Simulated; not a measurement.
# Charge trapping in a frame of ionic liquid MMIM+ triflate with Li salt from 300 K (129 atoms), part 2 of 4

Aim: add and remove one electron in a frame of ionic liquid MMIM+ triflate with Li salt from 300 K (129 atoms), with atoms held and relaxed, and read trapping energy and localisation.

Kohn-Sham DFT, PBE+D3(BJ), PAW (set soft_2), plane waves.

The cell: 31 C, 10 N, 45 H, 18 O, 6 S, 18 F and 1 Li. The network of contacts between molecules at the start is that of the classical potential that made the cell. The Brillouin zone is sampled at Γ only, in a cell whose shortest periodic width is 12 Å. The liquid is relaxed first.

So far. Step 2 (Single point at the start): The r.m.s. force at the start is 0.99 eV/Å. Step 3 (Relaxation): The relaxation converged after 52 steps, 7.74 eV below its start, with a largest force component of 0.046 eV/Å.

## 4. Single point at the relaxed geometry

One more single point at the end of the walk gives the fuller output and checks the residual forces.

input.yaml reads:

```yaml
crystal:
  lattice:
    - [11.59625, 0.0, 0.0]
    - [0.0, 11.59625, 0.0]
    - [0.0, 0.0, 11.59625]
  atoms:
    - { symbol: C, position: [0.73966, 0.79388, 0.63932] }
    - { symbol: "N", position: [0.83197, 0.81092, 0.72383] }
    - { symbol: C, position: [0.93512, 0.86693, 0.70298] }
    - { symbol: C, position: [0.997, 0.86362, 0.80334] }
    - { symbol: "N", position: [0.93014, 0.80601, 0.88335] }
    - { symbol: C, position: [0.96118, 0.78637, 0.00404] }
    [... 117 atom lines left out ...]
    - { symbol: O, position: [0.38011, 0.39264, 0.00705] }
    - { symbol: C, position: [0.37639, 0.24854, 0.18137] }
    - { symbol: F, position: [0.32811, 0.15093, 0.22073] }
    - { symbol: F, position: [0.33401, 0.33784, 0.24466] }
    - { symbol: F, position: [0.49096, 0.24334, 0.20013] }
    - { symbol: Li, position: [0.45628, 0.51987, 0.06942] }
kpoints:
  mp_grid: { grid: [1, 1, 1] }
hamiltonian:
  xc: pbe
  dispersion: d3bj
scf:
  occupations: { method: gaussian, width: 0.05 }
output:
  forces: true
  stress: true
  populations: true
  dos:
    method: { smearing: { sigma: 0.08 } }
    de: 0.1
    projected: { site_lists: { C: [C], F: [F], H: [H], Li: [Li], "N": ["N"] } }
  eigenvalues: true
  write_density: true
  write_potential: true
  volumetric_format: npy
  elf: true
```

Launch:

```sh
> dft run input.yaml --threads 4 --pin off --max-ram 8192MiB --backend cpu --events-out ev --progress --plain --runs-dir out
```

Numbers of over 12 decimals in the logs are rounded to 6 here.

Log:

```text
[...]
Crystal: 129 atoms, lattice volume = 1559.383 Å³
Basis set: ecut = 420 eV, 30551 PW (Γ), exchange–correlation on 160×160×160 points (8 copies of the dense FFT grid, shifted against one another)
Bands: 375, of which v1, the nominal top of the filled ones, is band 246 counted from 1 (245 counted from 0)
Symmetry: 1 space group operations
[...]
k-points: 1
[...]
SCF iter   1: F=—  HF=-42710.657429 eV  |F-HF|=—  |Δ(HF+E_count)|=         —  Δρ=5.34e-3  dr2=4.20e-1  ethr=1.77e-3  ⟨swp⟩=5.0  Hψ=1605  notcnv=0  defer=112
[...]
SCF iter  10: F=-42710.577896 eV  HF=-42710.577896 eV  |F-HF|=4.81e-8  |Δ(HF+E_count)|=   2.12e-8  Δρ=2.04e-6  dr2=7.15e-8  ethr=2.03e-11  ⟨swp⟩=20.0  Hψ=3270  notcnv=0
SCF 1 converged in 10 iterations: F = -42710.577896 eV  dr2 = 7.15e-8
[...]
WARN: The input density's exchange-correlation potential varies sharply where the density is thin. Do not read a vacuum level from v_tot or v_xc, or from such a field of the output density. On a cell that repeats whose density bears no net charge and no dipole along the vacuum's axis use v_es (v_loc + v_h of the components); [...]
SCF converged after 10 iterations
Free energy (F): -42710.577896 eV
[...]
Internal energy: -42710.577896 eV  (E = F + TS)
E sigma→0 (E₀):  -42710.577896 eV
Fermi energy:    1.935244 eV
[...]
--- Forces (eV/Å), atoms counted from 1 ---
  atom   1  C     -0.00557972    -0.00743075    -0.00673915
  atom   2  N      0.00285024    -0.01511853    -0.00780059
  atom   3  C     -0.00930418     0.03179052    -0.00191922
  atom   4  C      0.01185523    -0.02643378     0.00870241
  atom   5  N     -0.01180749     0.01282270     0.00408367
  atom   6  C      0.00621769     0.00245162     0.00761535
  atom   7  C     -0.00166420    -0.00309633     0.00020112
  atom   8  H      0.00177405     0.00793771    -0.00007277
  atom   9  H      0.00094987     0.00187261    -0.00083331
  atom  10  H      0.00385111    -0.00226265    -0.00030429
  atom  11  H     -0.00124054     0.00393819     0.00380148
  atom  12  H      0.00567134     0.00179315    -0.00258249
  atom  13  H     -0.00947357     0.00455939    -0.00016436
  atom  14  H      0.00563487     0.00705324    -0.00272605
[...]
atom 128  F     -0.00300928    -0.00010990    -0.00027158
  atom 129  Li     0.00209135     0.00414341    -0.00252637
  max |Σ_I F_I| component: 8.34e-5 eV/Å
--- Stress (GPa, compression-positive) ---
       -0.265985      -0.004566      -0.071228
       -0.004567      -0.310591      -0.033744
       -0.071228      -0.033744      -0.130309
  P = ⅓ Tr σ = -0.2356 GPa (-2.356 kbar)
--- Band table (eV) ---
[...]
--- Löwdin populations: 129 sites ---
  site symbol       q [e]
     0      C      4.3605
     1      N      4.9479
     2      C      4.0708
[...]
128     Li      2.2318
  spilling = 0.015256 (of n_electrons = 492.000000)
```

Wall time 17 s (4 threads of AMD EPYC 7R13 (Zen 3), shared host); peak memory 2.1 GiB; 61 s of CPU time.

The program notes that the exchange-correlation potential is rough where the density is thin.

Numbers from this run:

```yaml
free_energy: -42710.5779 eV
free_energy_per_atom: -331.0898 eV/atom
scf_cycles: 10
pressure: -0.2356 GPa
r_m_s_force_component: 0.00993 eV/Å
longest_force: 0.06593 eV/Å
fermi_energy: 1.935 eV
spacing_of_highest_filled_and_lowest_empty_level: 4.138 eV
spilling_of_the_projection: 0.01526
```

Löwdin charges by element and coordination (they lack the spilled electrons, 0.058 e an atom on average):

```csv
element,coordination,atoms,mean charge (e),spread,least,most
C,all,31,0.0034,0.353,-0.360,0.664
C,3,15,-0.0194,0.0671,-0.0714,0.108
C,4,16,0.0248,0.486,-0.360,0.664
F,all,18,-0.223,0.01,-0.244,-0.206
H,all,45,0.234,0.0124,0.217,0.266
Li,all,1,0.768,0,0.768,0.768
N,all,10,0.06,0.0052,0.0521,0.0688
O,all,18,-0.786,0.0193,-0.835,-0.757
O,1,15,-0.778,0.0099,-0.792,-0.757
O,2,3,-0.822,0.0127,-0.835,-0.805
S,all,6,2.28,0.007,2.26,2.28
```

Density of states as counts of states in windows of 1 eV (from the Fermi level), total and the larger projections:

```csv
from (eV),to (eV),total,C p,F p,H s,N p,C s
-14,-13,18.9,1.0,3.2,2.4,2.2,6.1
-13,-12,7.4,2.3,0.0,0.8,2.8,1.1
-12,-11,24.5,7.4,4.2,2.2,1.9,2.7
-11,-10,26.2,5.2,17.0,0.6,0.3,0.3
-10,-9,19.8,4.4,2.0,2.2,1.2,1.1
-9,-8,15.4,6.5,0.2,1.7,5.5,0.3
-8,-7,74.4,20.5,17.2,9.3,8.4,1.1
-7,-6,59.5,8.2,33.3,3.6,1.1,0.1
-6,-5,36.7,12.6,14.6,6.3,1.3,0.0
-5,-4,23.8,0.8,0.1,0.2,0.5,0.1
-4,-3,43.4,4.4,2.3,1.5,5.5,0.7
-3,-2,24.5,9.3,0.6,0.1,0.5,0.3
-2,-1,0.4,0.0,0.0,0.0,0.0,0.0
-1,1,0.0,0.0,0.0,0.0,0.0,0.0
1,2,0.1,0.1,0.0,0.0,0.0,0.0
2,3,13.3,7.8,0.0,0.7,3.8,0.1
3,4,10.6,5.5,0.0,1.2,0.8,0.5
4,5,28.3,5.3,1.0,4.2,0.5,2.5
```

The curve was stored every 0.10 eV, coarse against its broadening of 0.08 eV, so these counts are rough.

Between -26 and -14 eV lie 79 more states.

The stored curve holds about 454 of the 492 electrons; the rest, give or take the few that broadening carries across the Fermi level, lie in deeper levels below its range.

Not all projections were asked for or kept, so they needn't add up to the total.

The levels nearest the highest filled one (over half full), pooled over k-points and spins:

```csv
level less the highest filled one (eV),occupation
-0.443,2
-0.319,2
-0.175,2
-0.128,2
-0.0519,2
0,2
4.14,0
4.21,0
4.29,0
4.58,0
4.64,0
4.90,0
```

ELF in the ac plane at fractional y = 0.472, with atoms of C and H and N and O and F within 0.2 Å of it. It is the smooth field of the valence electrons, not physical close to the nuclei.

Ten even steps from '0' (0.01 × 1e-1) to '9' (9.96 × 1e-1), each cell a mean:
```
000000000035654200000013533677410
012443100001221000000000025887510
025675211100000000000000015776300
245335555543333210000000002331000
888636767866776543000000000000002
999955767856866787300000000012102
499722677557724999401332222467620
013100233236757998215766545678862
000100000014566773037877746755774
016886100001122210047777645677872
169999610000000000024443443345520
368998620000232000000001221000000
563367520002687400000000233210002
465577630001466300000002666751001
136788630000011000000003766872000
245566520000000000000003788751001
766864200000000000000000344310025
743762000000000000012100000000036
688731000000000002467630000000013
555665310000000015788852000000024
853899940000000016887763111000279
976999940001100103787654421000289
753588500034521100344358873000048
100011000146752000000148973122001
```
Columns run along a (11.6 Å), rows up along c (11.6 Å). Atoms in or near the plane, at fractional coordinates: C at (0.41, 0.72), C at (0.12, 0.83), H at (0.05, 0.76), C at (0.09, 0.46), N at (0.05, 0.27), H at (0.11, 0.55), H at (0.14, 0.11), O at (0.88, 0.64), F at (0.78, 0.40).

Electrostatic potential energy in the ac plane at fractional y = 0.472, with atoms of C and H and N and O and F within 0.2 Å of it. With pseudopotentials it is smooth inside the atoms' cores, unlike the true potential.

Values in eV, 13 rows by 16 columns, each cell a mean:
```
  5   5   5   6   6   6   5   5   5   6   4   0  -2 -15   0   6
  3 -14 -15   2   4   5   6   6   6   7   6   6   5  -1   4   6
 -6 -28 -25 -26 -20 -10  -5   1   5   6   7   7   6   7   7   5
 -5  -4   2  -8 -10 -14 -39 -25  -7   6   6   4   2   3   3   6
  5   4   4   5   4   3  -4  -1   2   6 -10 -23 -28 -27 -34   2
  4 -12  -5   5   5   5   5   5   6   7   0 -11 -19  -6  -3   6
 -5 -32  -9   5   5   5   4   5   6   6   5   2  -1   3   6   6
 -5 -28  -7   5   6   5   5   5   6   6   5  -2 -35 -13   6   5
 -8 -19  -3   5   6   6   6   6   6   6   6   4 -11   0   6   4
-30 -31   2   5   6   6   6   6   6   7   7   7   7   7   6   3
-22 -23   1   5   6   6   5   5   5 -11  -3   5   6   7   6   3
-19 -19 -21   3   6   6   1  -5   2 -16 -13  -8   0   5   5  -3
  4   4   4   6   7   6   1  -4   2   4  -3 -10  -6   2   5   4
```
Columns run along a (11.6 Å; values clipped at the 3rd and 97th percentile), rows up along c (11.6 Å). Atoms in or near the plane, at fractional coordinates: C at (0.41, 0.72), C at (0.12, 0.83), H at (0.05, 0.76), C at (0.09, 0.46), N at (0.05, 0.27), H at (0.11, 0.55), H at (0.14, 0.11), O at (0.88, 0.64), F at (0.78, 0.40).

The highest filled and lowest empty levels differ by 4.14 eV (at Γ alone); a semilocal functional tends to put such gaps too low. In a disordered cell it changes from sample to sample and from frame to frame. Mean Löwdin charges: C +0.00, F -0.22, H +0.23, Li +0.77, N +0.06, O -0.79 e (they miss 1.5 % of the electrons, so they add up to more than the cell's charge).

## 5. An extra electron, atoms held

The electron count changes by one with the atoms held: a vertical process, on a uniform background, with spin and a narrow Fermi–Dirac smearing. Its energy against the neutral cell hangs on the program's zero of potential.

input.yaml reads:

```yaml
crystal:
  lattice:
    - [11.59625, 0.0, 0.0]
    - [0.0, 11.59625, 0.0]
    - [0.0, 0.0, 11.59625]
  atoms:
    [... the 129 atom lines of step 4 ...]
total_charge: -1
kpoints:
  mp_grid: { grid: [1, 1, 1] }
hamiltonian:
  xc: pbe
  dispersion: d3bj
scf:
  occupations: { method: fermi_dirac, width: 0.01 }
  lower_state_search: "off"
output:
  forces: true
  stress: true
  populations: true
  dos:
    method: { smearing: { sigma: 0.1 } }
    de: 0.1
    projected: { site_lists: { C: [C], F: [F], H: [H], Li: [Li], "N": ["N"] } }
  eigenvalues: true
  write_density: true
  write_potential: true
  volumetric_format: npy
magnetization:
  spin_polarized: true
  initial_magnetization: 1
```

Log:

```text
[...]
Crystal: 129 atoms, lattice volume = 1559.383 Å³
Basis set: ecut = 420 eV, 30551 PW (Γ), exchange–correlation on 160×160×160 points (8 copies of the dense FFT grid, shifted against one another)
Bands: 376, of which v1, the nominal top of the filled ones, is band 247 counted from 1 (246 counted from 0)
Symmetry: 1 space group operations
[...]
k-points: 1
[...]
Starting moments: Σ|m| = 1 μB on 129 of 129 sites
[...]
SCF iter   1: F=—  HF=-42796.714914 eV  |F-HF|=—  |Δ(HF+E_count)|=         —  Δρ=6.31e-2 (↑6.31e-2 ↓6.27e-2)  dr2=2.68e2  dr2_m=1.61e-1  M=1.000 μB ∫|m|=1.042 μB  β_m=1.00  ethr=3.10e-3  ⟨swp⟩=5.0  Hψ=3101  notcnv=0  defer=172
[...]
SCF iter  15: F=—  HF=-42706.367664 eV  |F-HF|=—  |Δ(HF+E_count)|=   5.94e-2  Δρ=4.57e-3 (↑4.57e-3 ↓5.37e-4)  dr2=1.00e0  dr2_m=7.78e-2  M=1.000 μB ∫|m|=1.107 μB  β_m=0.30  ethr=3.57e-4  ⟨swp⟩=2.5  Hψ=709  notcnv=0  defer=238
[...]
spin-set hold released at iteration 15 (site moments' squared step at or under half its running peak, from the soft ceiling on): the magnetisation degrees of freedom join the quasi-Newton model from the next iteration; the mixer history was flushed
SCF iter  16: F=—  HF=-42706.866023 eV  |F-HF|=—  |Δ(HF+E_count)|=   4.98e-1  Δρ=7.41e-3 (↑7.41e-3 ↓1.40e-3)  dr2=3.38e0  dr2_m=1.63e-1  M=1.000 μB ∫|m|=1.151 μB  β_m=0.16  ethr=2.04e-4  ⟨swp⟩=6.0  Hψ=1002  notcnv=0  defer=238  recentre
SCF iter  17: F=—  HF=-42706.459359 eV  |F-HF|=—  |Δ(HF+E_count)|=   4.07e-1  Δρ=5.99e-3 (↑5.99e-3 ↓6.15e-4)  dr2=2.05e0  dr2_m=1.17e-1  M=0.955 μB ∫|m|=1.120 μB  β_m=0.13  ethr=2.04e-4  ⟨swp⟩=4.0  Hψ=902  notcnv=0  defer=238
[...]
SCF iter  43: F=-42706.339493 eV  HF=-42706.339493 eV  |F-HF|=7.63e-9  |Δ(HF+E_count)|=  1.75e-10  Δρ=4.25e-7 (↑4.25e-7 ↓6.75e-8)  dr2=9.00e-9  dr2_m=6.64e-10  M=1.000 μB ∫|m|=1.102 μB  β_m=0.18  ethr=1.00e-12  ⟨swp⟩=4.5  Hψ=3033  notcnv=0
SCF iter  44: F=-42706.339493 eV  HF=-42706.339493 eV  |F-HF|=7.20e-10  |Δ(HF+E_count)|=  2.26e-10  Δρ=1.45e-7 (↑1.45e-7 ↓4.80e-8)  dr2=9.31e-10  dr2_m=9.64e-11  M=1.000 μB ∫|m|=1.102 μB  ethr=1.00e-12  ⟨swp⟩=5.0  Hψ=2895  notcnv=0
SCF 1 converged in 44 iterations: F = -42706.339493 eV  dr2 = 9.31e-10
[...]
SCF converged after 44 iterations
Magnetization: 1.0000 μB (247.0000 up, 246.0000 down)
Absolute magnetization: 1.1030 μB (∫|ρ↑−ρ↓|, with the PAW one-centre terms)
[...]
Per-site moments (μB) at R_I (Å): [(-0.000248615, 0.451167), (0.025743, 0.554650), (-0.000497994, 0.447337), (-0.000426546, 0.446727), (0.024346, 0.554262), [...]
Free energy (F): -42706.339493 eV
[...]
Internal energy: -42706.324695 eV  (E = F + TS)
E sigma→0 (E₀):  -42706.332094 eV
Entropy (-TS):   -0.014798 eV (-0.115 meV/atom)
Fermi energy:    4.389317 eV
[...]
Σ components = -42706.339493   (vs F -42706.339493, Δ=0.00e0)
--- Forces (eV/Å), atoms counted from 1 ---
  atom   1  C      0.25685849    -0.00580650     0.15718054
  atom   2  N     -0.04966033    -0.07841265    -0.88787866
  atom   3  C      0.05057465     0.11185632     0.05021575
  atom   4  C      0.03051905     0.04625681    -0.08562465
[...]
atom 129  Li    -0.00312946    -0.00112044    -0.04548932
  max |Σ_I F_I| component: 2.25e-5 eV/Å
--- Stress (GPa, compression-positive) ---
        0.015962       0.071575      -0.094118
        0.071574      -0.094278      -0.056632
       -0.094118      -0.056632       0.058503
  P = ⅓ Tr σ = -0.0066 GPa (-0.066 kbar)
--- Band table (eV) ---
[...]
--- Löwdin populations: 129 sites ---
  site symbol       q [e]    m [muB]
     0      C      4.3624    -0.0005
     1      N      4.9648     0.0387
     2      C      4.0852     0.0010
[...]
128     Li      2.2341     0.0016
  spilling = 0.015244 (of n_electrons = 493.000000)
```

Wall time 73 s (4 threads); peak memory 3.3 GiB; 4.7 min of CPU time.

An extra electron, atoms held: the energy stands 4.24 eV above that of the reference, with a moment of 1.00 μB.

The levels nearest the highest filled one (over half full), pooled over k-points and spins:

```csv
level less the highest filled one (eV),occupation
-4.62,1
-4.58,1
-4.57,1
0,0.585
0.0081,0.385
0.0383,0.03
0.0976,0
0.138,0
```

Spin density in the ac plane at fractional y = 0.472, with atoms of C and H and N and O and F within 0.2 Å of it.

Ten even steps from '0' (-0.16 × 1e-2 e/Å³) to '9' (3.89 × 1e-2 e/Å³), each cell a mean:
```
000000000000000000000000000000000
000000000000000000000000000000000
000000011000000000000000000000000
000000133100000000000000000000000
000000035100000000000000000000000
011002593000000000000000000000000
000001352000000000000000000000000
000000000000000000000000000000000
000000000000000000000000000000000
000000000000000000000000000000000
000000000000000000000000000000000
000000000000000000000000000000000
000000000000000000000000000000000
000000000000000000000000000000000
000000000000000000000000000000000
000000000000000000000000000000000
121100000000000000000000000000000
463310000000000000000000000000000
110100000000000000000000000000000
000000000000000000000000000000000
000000000000000000000000000000000
000000000000000000000000000000000
000000000000000000000000000000000
000000000000000000000000000000000
```
Columns run along a (11.6 Å), rows up along c (11.6 Å). Atoms in or near the plane, at fractional coordinates: C at (0.41, 0.72), C at (0.12, 0.83), H at (0.05, 0.76), C at (0.09, 0.46), N at (0.05, 0.27), H at (0.11, 0.55), H at (0.14, 0.11), O at (0.88, 0.64), F at (0.78, 0.40).

[end of part 2 of 4]

[Logs are printed without paths, hosts, clocks, repeated set-up lines and the standing remarks that a program may print on its own settings, such as how far it seeks lower states.]

[Hosts, paths, dates, database ids (printed as entryN), source tags and the programs' standing remarks are cut or masked in the printed files.]
